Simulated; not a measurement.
# Calculated records

```json
{"subject": "W2CO2 MXene monolayer in a perpendicular field", "lattice_ang": [[3.0964, 0.0, 0.0], [-1.5482, 2.6816, -0.0], [0.0, 0.0, 22.489]], "atoms": [["O", 0.3333, 0.6667, 0.4002], ["W", 0.6667, 0.3333, 0.4509], ["C", 1.0, 0.0, 0.5], ["W", 0.3333, 0.6667, 0.5491], ["O", 0.6667, 0.3333, 0.5998]], "method": "plane-wave DFT, PBE-D3(BJ), built-in PAW (set soft_1); PAW set soft_1 (and 4 further levels or steps)", "program": "unnamed code", "settings_of_one_run": "cutoff 420 eV, 18×18×1 k-mesh, smearing width 0.05 eV, 1 layers, stack W2CO2 MXene monolayer, PAW set soft 1", "cost": "11 runs, 4.2 min in all on 4 threads of Arm Neoverse V2, shared host (the runs of this entry)", "notes": "The program’s warnings: xc potential rough in thin density. The main runs have no spin polarisation; a magnetic state could lie lower and would change these results. The field series itself is without spin-orbit coupling. The MXene’s terminations sit over the metal atoms of its far layer; the site over carbon or nitrogen, which some compounds prefer, was not run.", "results": {"gap_without_field": "none", "work_function_upper_face": "5.86 eV", "equivalent_conductor_thickness_atoms_held": "5.46 Å"}}
```

[Logs are printed without paths, hosts, clocks, repeated set-up lines and the standing remarks that a program may print on its own settings, such as how far it seeks lower states.]

[Hosts, paths, dates, database ids (printed as entryN), source tags and the programs' standing remarks are cut or masked in the printed files.]

[Maps of the electrostatic potential energy from the program leave out the sawtooth potential of an applied field or a dipole correction, so their vacuum need not be flat; planar profiles and work functions include it.]
